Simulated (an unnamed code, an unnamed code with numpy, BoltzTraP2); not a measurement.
# Ba2SO (invented, alpha-NaFeO2 type): electron mobility, acoustic against temperature, fitted and tested on a withheld row

System: Ba2SO (invented, alpha-NaFeO2 type), 1 O, 1 S and 2 Ba in the cell, space group R-3m. Cell as run: a = 7.400, b = 7.400, c = 7.400 Å, angles 33.1, 33.1, 33.1°, 4 atoms. From the study “Ba2SO (invented, alpha-NaFeO2 type): polar coupling, polarons and model mobilities”.

Method: DFT PBE, scalar-relativistic, plane waves, PAW (unnamed code). Settings shared by all rows: cutoff 420 eV. The relaxation-time mobilities include in-scattering, computed again from the inputs after a first pass without it. The continuum model cannot tell whether a carrier traps itself on a few atoms, as holes do in many halides and oxides. Two models stand side by side: the polaron model dresses the carrier and counts polar modes alone, while the relaxation-time model keeps the bare mass and adds acoustic and impurity scattering, so their mobilities need not agree. Hellwarth's formula also reads low where kT is well under the phonon energy, by about 3kT/2ħω. These are closed-form models on parabolic, isotropic bands, good for trends.

Models at n = N_ionised = 1e16 cm^-3; no intervalley or optical deformation scattering.

Computed values, one withheld:

```
temperature (K)  electron mobility, acoustic (cm²/Vs)
            100                                  6670
            150                                  3630
            200                                  2360
            300                                     ?
            400                                   834
            500                                   597
            700                                   360
```

Choose a law, fit it, and give the withheld electron mobility, acoustic (temperature = 300 K).

**Law.** Phonon-limited mobilities often follow a power of the temperature over a limited range, a straight line of ln μ against ln T. Only rows from 200 K up are used. In symbols, ln μ = c0 + c1 ln T, with electron mobility, acoustic in cm²/Vs.

**Fit.** Least squares on 4 rows: the means are 6.01388 for ln T and 6.69265 for ln μ; the sums about the means are Sxx = 0.841449 and Sxy = -1.26277. So c1 = Sxy/Sxx = -1.5007 and c0 = 6.69265 − c1 × 6.01388 = 15.718.

| temperature (K) | ln T | ln μ | computed | fit | computed − fit |
| --- | --- | --- | --- | --- | --- |
| 200 | 5.2983 | 7.7664 | 2360 | 2361.0 | -1.0 |
| 400 | 5.9915 | 6.7262 | 834 | 834.3 | -0.3 |
| 500 | 6.2146 | 6.3919 | 597 | 596.9 | 0.1 |
| 700 | 6.5511 | 5.8861 | 360 | 360.2 | -0.2 |

The exponent is c1 = -1.5, so μ goes as T^-1.5 over this range. This recovers the T^(−3/2) law that the deformation-potential formula has built in.

**Prediction.** At temperature = 300 K, ln T = 5.7038, the fit gives ln μ = 7.1583, so the law predicts 1284.7 cm²/Vs. The computed value is 1280 cm²/Vs, 4.7 below the prediction (0.4 % of it). The row lies between fitted rows, so this is an interpolation.

Wall times in the study that this comes from, which may hold more runs than are used here (Ba2SO, 4 atoms), all on 2 threads of AMD EPYC 9R45 (Zen 5), shared host:

| program | run | level | k-mesh | cutoff | dense mesh | runs | wall time |
| --- | --- | --- | --- | --- | --- | --- | --- |
| unnamed code | SCF | PBE | 6×6×6 | 420 eV | – | 3 | 0.78 to 18 s each |
| unnamed code | cell relaxation | PBE | 6×6×6 | 420 eV | – | 1 | 3.1 s |
| unnamed code | cell relaxation | PBE | 9×9×9 | 420 eV | – | 2 | 7.2 to 8.3 s each |
| unnamed code | SCF, dense-mesh levels and bands, from a saved state | PBE | 9×9×9 | 420 eV | 18×18×18 | 1 | 9.5 s |
| unnamed code | SCF and states at listed k-points, from a saved state | PBE | 9×9×9 | 420 eV | – | 1 | 4.3 s |
| BoltzTraP2 | BoltzTraP2 interpolation and integration | PBE | – | – | 18×18×18 | 1 | 4 s |
| unnamed code | relaxation of atoms and states at listed k-points | PBE | 6×6×6 | 420 eV | – | 6 | 2.7 to 6.5 s each |
| unnamed code | DFPT phonons | PBE | 9×9×9 | 420 eV | – | 1 | 2.2 min |
| unnamed code | SCF | PBE, spin-orbit | 9×9×9 | 420 eV | – | 1 | 13 s |
| unnamed code | SCF, dense-mesh levels and bands, from a saved state | PBE, spin-orbit | 9×9×9 | 420 eV | 18×18×18 | 1 | 2.1 min |
| unnamed code | SCF and states at listed k-points, from a saved state | PBE, spin-orbit | 9×9×9 | 420 eV | – | 1 | 46 s |
| BoltzTraP2 | BoltzTraP2 interpolation and integration | PBE, spin-orbit | – | – | 18×18×18 | 1 | 7.6 s |

[Launcher and loader lines and one remark on files are left out of these logs.]

[Logs are printed without paths, hosts, clocks, repeated set-up lines and the standing remarks that a program may print on its own settings, such as how far it seeks lower states.]

[Hosts, paths, dates, database ids (printed as entryN), source tags and the programs' standing remarks are cut or masked in the printed files.]
